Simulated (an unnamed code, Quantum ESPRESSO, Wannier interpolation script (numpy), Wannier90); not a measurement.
# free-standing triangular W monolayer, spacing 3.069 A: intrinsic Hall effects, part 3 of 3

Wanted: a Wannier model of free-standing triangular W monolayer, spacing 3.069 A with spin–orbit coupling, checked against the run, and its Hall response.

Quantum ESPRESSO and Wannier90; PBE, plane waves, spinors with spin–orbit coupling; Wannier interpolation.

So far. Step 2 (The state with spin–orbit coupling): The run ends ferromagnetic, in the typed pattern. Step 6 (Another try): Every frozen state needs a function of its own, and at some k-point this window holds more states than there are functions. The top of the frozen window has to come down.

## Step 10: Interpolation on dense meshes

Level of this step: Wannier interpolation of PBE plane-wave DFT on spinors with spin-orbit coupling, PseudoDojo norm-conserving fully relativistic potentials; rigid bands, intrinsic parts; majority spin along the axis (Wannier interpolation script (numpy)).

The Berry curvature peaks sharply where spin–orbit coupling splits states near the Fermi energy, so the sum is repeated on finer meshes, and a temperature smooths the occupation step.

A script takes Wannier90's subspace and gauge as they are, with no iterations of its own, and reads the exact spin matrices. Pairs of states closer than 0.02 eV are damped in the spin and orbital sums (the key broadening serves the optics alone). Meshes are rounded to multiples of the Wannier mesh, and the results are averaged over the point group, which imposes its zeros and equalities. The key l_leaves_out drops the listed p shells from the orbital operator. The cell holds 14.0 Å along the normal, vacuum included. Logs give S/cm of that cell; tables and results give the sheet's conductance, and components with a current or field along the normal have no meaning. The axis is that of the majority spin, which the programs print as a positive magnetization.

Contents of berry.in:

```
seed = w
model = wannier90
reduce_mesh = true
fermi_energy = -1.09429
temperature = 300
threads = 2
electrons = 6
moments = -0.000 0.000 0.698
meshes = 60 60 1  130 130 1  195 195 1
outer_window = -6.85 26.43
frozen_window = -6.85 1.91
l_leaves_out = 2  # p shells of the metals
broadening = 0.1
plane = -0.5 -0.5 -0.0  1 0 0  0 1 0
plane_points = 61
node_window = 0.2
node_mesh = 14
```

Command:

```console
python berry.py berry.in
```

Output:

```text
Wannier interpolation of Berry-phase quantities

 bands 81, functions 18, k-points 25 (5 5 1), neighbours 8
 states in the outer window: 76 to 79; frozen: 10 to 14
 subspace: Omega_I = 19.7776 A^2 [...]; least singular value of the projections 8.84e-02; [...]; share on the trial orbitals 0.9799
 total spread 33.4850 A^2
   n      centre (A)                     spread (A^2)
   1    0.0000    0.0000    7.0000     2.2830
   2    0.0000    0.0000    7.0000     2.3247
   3    0.0000    0.0000    7.0000     2.6730
   4    0.0000    0.0000    7.0000     2.7361
   5    0.0000    0.0000    7.0000     2.7442
   6    0.0000    0.0000    7.0000     2.7653
[...]
sums are averaged over 24 operations of the point group (12 with time reversal)
 Fermi level of the model for 6 electrons at 300 K: -1.1252 eV (-31 meV from the typed one)
 model ready after 1 s

 anomalous Hall conductivity at the Fermi level (S/cm)
   mesh            T = 0: yz          zx          xy    |  T: yz          zx          xy       seconds   points summed
   60   60    1          0.0         0.0      -658.9  |         0.0         0.0      -629.9       0.9      3600
  130  130    1          0.0         0.0      -638.5  |         0.0         0.0      -631.0       0.5      1750
  195  195    1          0.0         0.0      -666.6  |         0.0         0.0      -630.3       1.0      3675
 mesh 60 60 1: spin Hall z:xy x:yz y:zx     -87.8      12.2      88.8; orbital    1081.3    -351.7     290.8; Nernst   0.000   0.000   2.312
 mesh 130 130 1: spin Hall z:xy x:yz y:zx     -87.0      12.4      89.0; orbital    1081.4    -351.7     290.8; Nernst   0.000   0.000   2.312
 mesh 195 195 1: spin Hall z:xy x:yz y:zx     -87.5      12.4      88.9; orbital    1081.3    -351.8     290.8; Nernst   0.000   0.000   2.321
 largest part removed by the averaging on the shifted mesh 60 60 1 (noise of model and mesh): ahc 0, shc 0, ohc 0

 at the Fermi level, T = 300 K: states below 6.000, density of states 2.942 /eV a cell
 anomalous Nernst conductivity yz zx xy (A/(m K)):     0.000     0.000     2.321
 plasma energies xx yy zz (eV):    3.488    3.488    0.000
 spin moment of the model (muB):    0.000    0.000    1.000
 orbital moment about the atoms (muB):   0.0000   0.0000  -0.0374
 spin Hall conductivity ((hbar/e) S/cm); rows current, columns field
   x         0.0        0.0        0.0
             0.0        0.0       12.4
             0.0      -88.9        0.0
   y         0.0        0.0      -12.4
             0.0        0.0        0.0
            88.9        0.0        0.0
   z         0.0      -87.5        0.0
            87.5        0.0        0.0
             0.0        0.0        0.0
 orbital (atom-centred) Hall conductivity ((hbar/e) S/cm); rows current, columns field
   x         0.0        0.0        0.0
             0.0        0.0     -351.8
             0.0     -290.8        0.0
   y         0.0        0.0      351.8
             0.0        0.0        0.0
           290.8        0.0        0.0
   z         0.0     1081.3        0.0
         -1081.3        0.0        0.0
             0.0        0.0        0.0
[...]
curvature map on 61 x 61 points: largest |Omega| x y z (A^2)        0.0        0.0      110.9

 touching points of neighbouring bands within 0.2 eV: 13 found (0 s; the search isn't exhaustive)
    k (fractional)              lower band  E-EF (eV)  Chern number
  -0.3375  -0.1744   0.0000        6       0.097 line or unresolved
  -0.1745  -0.3375   0.0000        6       0.097 line or unresolved
  -0.4263  -0.2775   0.0000        7       0.076 line or unresolved
  -0.2770  -0.4262   0.0000        7       0.076 line or unresolved
   0.3918   0.3999   0.0000        6       0.159 line or unresolved
   0.3999   0.3918   0.0000        6       0.159 line or unresolved
   0.3629   0.3813   0.0000        7       0.119 line or unresolved
   0.3278   0.4125   0.0000        7       0.093 line or unresolved
   0.4125   0.3278   0.0000        7       0.093 line or unresolved
   0.3997   0.2082   0.0000        6       0.159 line or unresolved
   0.2082   0.3997   0.0000        6       0.159 line or unresolved
   0.3077   0.2693   0.0000        7       0.081 line or unresolved
  -0.2843  -0.2885   0.0000        7       0.075 line or unresolved

 done after 4 s
```

Elapsed: 4.4 s, on 2 threads of Arm Neoverse V2, shared host; peak memory 0.15 GiB.

Counting electrons on the dense mesh moves the Fermi energy by -31 meV from the typed one; the mesh and smearing of the self-consistent run and the miss of the model all enter. All sums of the script use the moved value.

The model follows the run's bands within 1.5 eV of the Fermi energy to 23 meV r.m.s. and 96 meV at worst, inside the 50 and 400 meV that were set as limits.

On the meshes from coarse to fine the Hall conductance at 300 K reads -2.276, -2.280 and -2.278 e²/h. The last step changes it by under 1 %, so at the Fermi energy the sum has settled for this model.

On the meshes from coarse to fine the spin Hall component z:xy at 300 K reads -0.317, -0.314 and -0.316 (hbar/e) e²/h. The last step changes it by under 1 %, so at the Fermi energy the sum has settled for this model.

T = 300 K, mesh [195, 195, 1]. Anomalous Hall conductivity, xy against shift of the Fermi energy, zero at the neutral filling:

```csv
shift of the Fermi energy (eV),"anomalous Hall conductivity, xy (e²/h)"
-1.50,0.231
-1.40,0.82
-1.35,0.446
-1.25,-1.15
-1.20,-1.11
-1.10,1.66
-1.00,2.17
-0.95,2.57
-0.85,2.93
-0.75,2.62
-0.70,3.08
-0.60,4.17
-0.55,4.17
-0.45,2.09
-0.35,0.932
-0.30,0.793
-0.20,0.143
-0.10,-0.859
-0.05,-1.54
0.00,-2.28
0.05,-2.67
0.10,-2.19
0.20,-0.277
0.30,0.632
0.35,0.823
0.45,0.146
0.55,-1.72
0.60,-1.32
0.70,0.027
0.75,0.218
0.85,0.433
0.95,0.587
1.00,0.66
1.10,0.835
1.20,0.813
1.25,0.592
1.35,-0.119
1.40,-0.38
1.50,-0.451
```

T = 300 K, mesh [195, 195, 1]. Table of anomalous Nernst conductivity, xy by shift of the Fermi energy, zero at the neutral filling:

```csv
shift of the Fermi energy (eV),"anomalous Nernst conductivity, xy (nA/K)"
-1.50,-1.07
-1.40,0.108
-1.30,4.47
-1.20,-3.78
-1.10,-5.87
-1.00,-0.773
-0.90,-1.01
-0.80,0.781
-0.65,-3.08
-0.55,2.15
-0.45,6.19
-0.35,1.25
-0.25,1.90
-0.15,2.82
-0.05,4.01
0.00,3.25
0.05,-0.097
0.15,-5.48
0.25,-2.60
0.35,-0.003
0.45,3.95
0.55,1.49
0.65,-3.68
0.80,-0.62
0.90,-0.44
1.00,-0.463
1.10,-0.357
1.20,0.795
1.30,2.02
1.40,1.05
1.50,-0.731
```

Bands and moments of 0 K. The anomalous Nernst conductivity, xy by T:

```csv
T (K),"anomalous Nernst conductivity, xy (nA/K)"
50,0.934
100,1.71
150,2.35
200,2.82
300,3.25
400,3.20
500,2.94
```

T = 300 K, mesh [195, 195, 1]. Table of spin Hall conductivity, z:xy by shift of the Fermi energy, zero at the neutral filling:

```csv
shift of the Fermi energy (eV),"spin Hall conductivity, z:xy ((hbar/e) e²/h)"
-1.50,-0.261
-1.40,-0.708
-1.35,-0.751
-1.25,-0.808
-1.20,-0.583
-1.10,1.03
-1.00,0.93
-0.95,0.439
-0.85,0.386
-0.75,0.678
-0.70,0.447
-0.60,-0.237
-0.55,-0.471
-0.45,-1.01
-0.35,-1.26
-0.30,-1.32
-0.20,-1.31
-0.10,-1.02
-0.05,-0.725
0.00,-0.316
0.05,0.07
0.10,0.304
0.20,0.186
0.30,-0.142
0.35,-0.263
0.45,-0.399
0.55,-0.425
0.60,-0.412
0.70,-0.29
0.75,-0.211
0.85,-0.048
0.95,0.153
1.00,0.262
1.10,0.43
1.20,0.48
1.25,0.428
1.35,0.211
1.40,0.099
1.50,-0.116
```

Sign(Ω) log10(1 + |Ω|/Å²), Ω along z of the filled states over k along [1.0, 0.0, 0.0] and k along [0.0, 1.0, 0.0].

Ten even steps from '0' (-0.56) to '9' (1.67), each cell a mean:
```
223355000265332223476212674322
323344111124433223347710394333
433333222222233333454946567454
654332222222222334579847885787
222222222222222222222313787033
011222222222222222221112165221
111222222223322222222111597773
621222322234553322222211585377
453222323454111353222221454334
333322222450000015422222333333
223332222242011100432222233322
223332222234001110242222233322
333333222224510000054222223333
433454122222353111454323222354
773585112222223355432223222126
377795111222222223322222222111
122561211122222222222222222110
330787313222222222222222222222
787588748975433222222222233456
454765649454333332222222333334
333493017743322334421111443323
223476212674322233562000553322
```
Columns: k along [1.0, 0.0, 0.0] from -0.5 to 0.5; rows upwards: k along [0.0, 1.0, 0.0] from -0.5 to 0.5.

## Step 11: Spin Hall conductivity by postw90

postw90 gives one component by its own formula, as a check of size and sign.

Contents of w.win:

```
(the same file with)
berry = true
berry_task = shc
shc_method = qiao
berry_kmesh = 60 60 1
shc_alpha = 1
shc_beta = 2
shc_gamma = 3
kubo_adpt_smr = false
kubo_smr_fixed_en_width = 0.05
fermi_energy_min = -2.0943
fermi_energy_max = -0.0943
fermi_energy_step = 0.1
```

Command:

```console
OMP_NUM_THREADS=1 mpirun -n 2 postw90.x w > shc.out
```

Output:

```text
[excerpt: banners, tables of k-points and intermediate centres left out]
                                    SYSTEM
                                    ------
                              Lattice Vectors (Ang)
                    a_1     3.069000   0.000000   0.000000
                    a_2    -1.534500   2.657832   0.000000
                    a_3     0.000000   0.000000  14.000000
                   Unit Cell Volume:     114.19641  (Ang^3)
                        Reciprocal-Space Vectors (Ang^-1)
                    b_1     2.047307   1.182013  -0.000000
                    b_2     0.000000   2.364027   0.000000
                    b_3     0.000000  -0.000000   0.448799
 *----------------------------------------------------------------------------*
 |   Site       Fractional Coordinate          Cartesian Coordinate (Ang)     |
 +----------------------------------------------------------------------------+
 | w    1   0.00000   0.00000   0.50000   |    0.00000   0.00000   7.00000    |
 *----------------------------------------------------------------------------*
 *-------------------------------- POSTW90 -----------------------------------*
 |  Number of Wannier Functions               :                18             |
 |  Number of electrons per state             :                 1             |
 |  Scissor shift applied to conduction bands :             0.000             |
 |  Number of valence bands                   :       not defined             |
 |  Fermi energy     :      21 steps from   -2.094 to   -0.094 eV             |
 |  Output verbosity (1=low, 5=high)          :                 1             |
 |  Timing Level (1=low, 5=high)              :                 1             |
 |  Optimisation (0=memory, 3=speed)          :                 3             |
[... cut ...]
 | Completeness relation is fully satisfied [Eq. (B1), PRB 56, 12847 (1997)]  |
 +----------------------------------------------------------------------------+
 |                  b_k Vectors (Ang^-1) and Weights (Ang^2)                  |
 |                  ----------------------------------------                  |
 |            No.         b_k(x)      b_k(y)      b_k(z)        w_b           |
 |            ---        --------------------------------     --------        |
 +----------------------------------------------------------------------------+
 |                           b_k Directions (Ang^-1)                          |
 |                           -----------------------                          |
 |            No.           x           y           z                         |
 |            ---        --------------------------------                     |
 +----------------------------------------------------------------------------+
 Reading restart information from file w.chk :
 written on   at 20:51:40 ... done
 Reading overlaps from w.mmn in get_AA_R
 Computed and read Wannier centres different. This can happen for guiding_centres=T
 Reading spin matrices from w.spn in get_SS_R : Created
 Reading spin matrices from w.spn in get_SHC_R : Created
 Reading overlaps from w.mmn in get_SHC_R
 Properties calculated in module  b e r r y
   * Spin Hall Conductivity
     Qiao's SHC (Phys.Rev.B 98.214402)
     Fermi energy scan
 Calculation started
 Interpolation grid: 60 60 1
 Using fixed smearing
       fixed smearing width    0.050 eV
 Output data files related to Spin Hall conductivity:
   * w-shc-fermiscan.dat
 All done: postw90 exiting
```

T = 0 K, mesh [60, 60, 1]. Spin Hall conductivity, z:xy against shift of the Fermi energy, zero at the Fermi energy typed for the model:

```csv
shift of the Fermi energy (eV),"spin Hall conductivity, z:xy ((hbar/e) e²/h)"
-1.000,0.871
-0.900,0.21
-0.800,1.03
-0.700,-0.074
-0.600,-0.329
-0.500,-0.843
-0.400,-1.17
-0.300,-1.32
-0.200,-1.24
-0.100,-0.85
0.000,0.036
0.100,0.541
0.200,0.102
0.300,-0.212
0.400,-0.39
0.500,-0.379
0.600,-0.4
0.700,-0.215
0.800,-0.046
0.900,0.081
1.000,0.372
```

The scan is centred on the Fermi energy typed for the model. At zero temperature and on this coarse mesh it is a rough check: at zero shift it gives 0.036 against -0.316 from the script's dense sum, whose Fermi energy is moved by -31 meV, the other sign, so this small value isn't confirmed.

## Step 12: By hand

The log gives -630.3 S/cm for a cell 14.00 Å high. A sheet's conductance is that value times the height: -630.3 S/cm × 14.00×10⁻⁸ cm = -8.824×10⁻⁵ S. One quantum is e²/h = 3.874×10⁻⁵ S, so the sheet carries -2.278 e²/h, whatever the vacuum.

## Step 13: What came out

* state: ferromagnetic
* anomalous Hall conductivity at 300 K, σ_xy: -2.278 e²/h
* anomalous Nernst conductivity at 300 K, α_xy: 3.25 nA/K
* spin Hall conductivity z:xy (spin:current,field) at 300 K: -0.316 (hbar/e) e²/h
* Wannier functions: 18, miss along the path 23 meV r.m.s. near the Fermi energy

In words: At 300 K the intrinsic Hall conductivity of the sheet is -2.28 e²/h. The spin Hall conductivity z:xy is -0.316 (hbar/e) e²/h. Within ±1.0 eV this spin Hall component is largest in size, about -1.3, with the Fermi energy shifted by -0.25 eV, and it changes sign in that range; away from zero shift the mesh wasn't checked. A shift of the Fermi energy by ±0.1 eV moves the largest component between -2.67 and -0.859 e²/h, so doping, disorder or another functional can change it much. The curvature on the map reaches about 111 Å². In the results only the spin Hall component with the spin along the moments is given; where spin–orbit splittings are small, it also hangs on the damping of close pairs (0.02 eV here). Only the intrinsic part is computed; wherever there are carriers, scattering adds side-jump and skew parts of either sign. The typed magnetic state was kept; it was not shown to be the lowest, and a real sample may order otherwise. The atoms were not relaxed.

[Logs and program files are shortened in this print: banners, set-up blocks, solver, clock and traceback lines can be left out without a mark of their own.]

[Logs are printed without paths, hosts, clocks, repeated set-up lines and the standing remarks that a program may print on its own settings, such as how far it seeks lower states.]

[Hosts, paths, dates, database ids (printed as entryN), source tags and the programs' standing remarks are cut or masked in the printed files.]

[Where a cell is said to come from a database of computed structures, the database is the Materials Project.]

[Lattice constants of own cells that a recipe calls measured were typed without a cited source.]

[This study's Quantum ESPRESSO runs used version 7.5.]
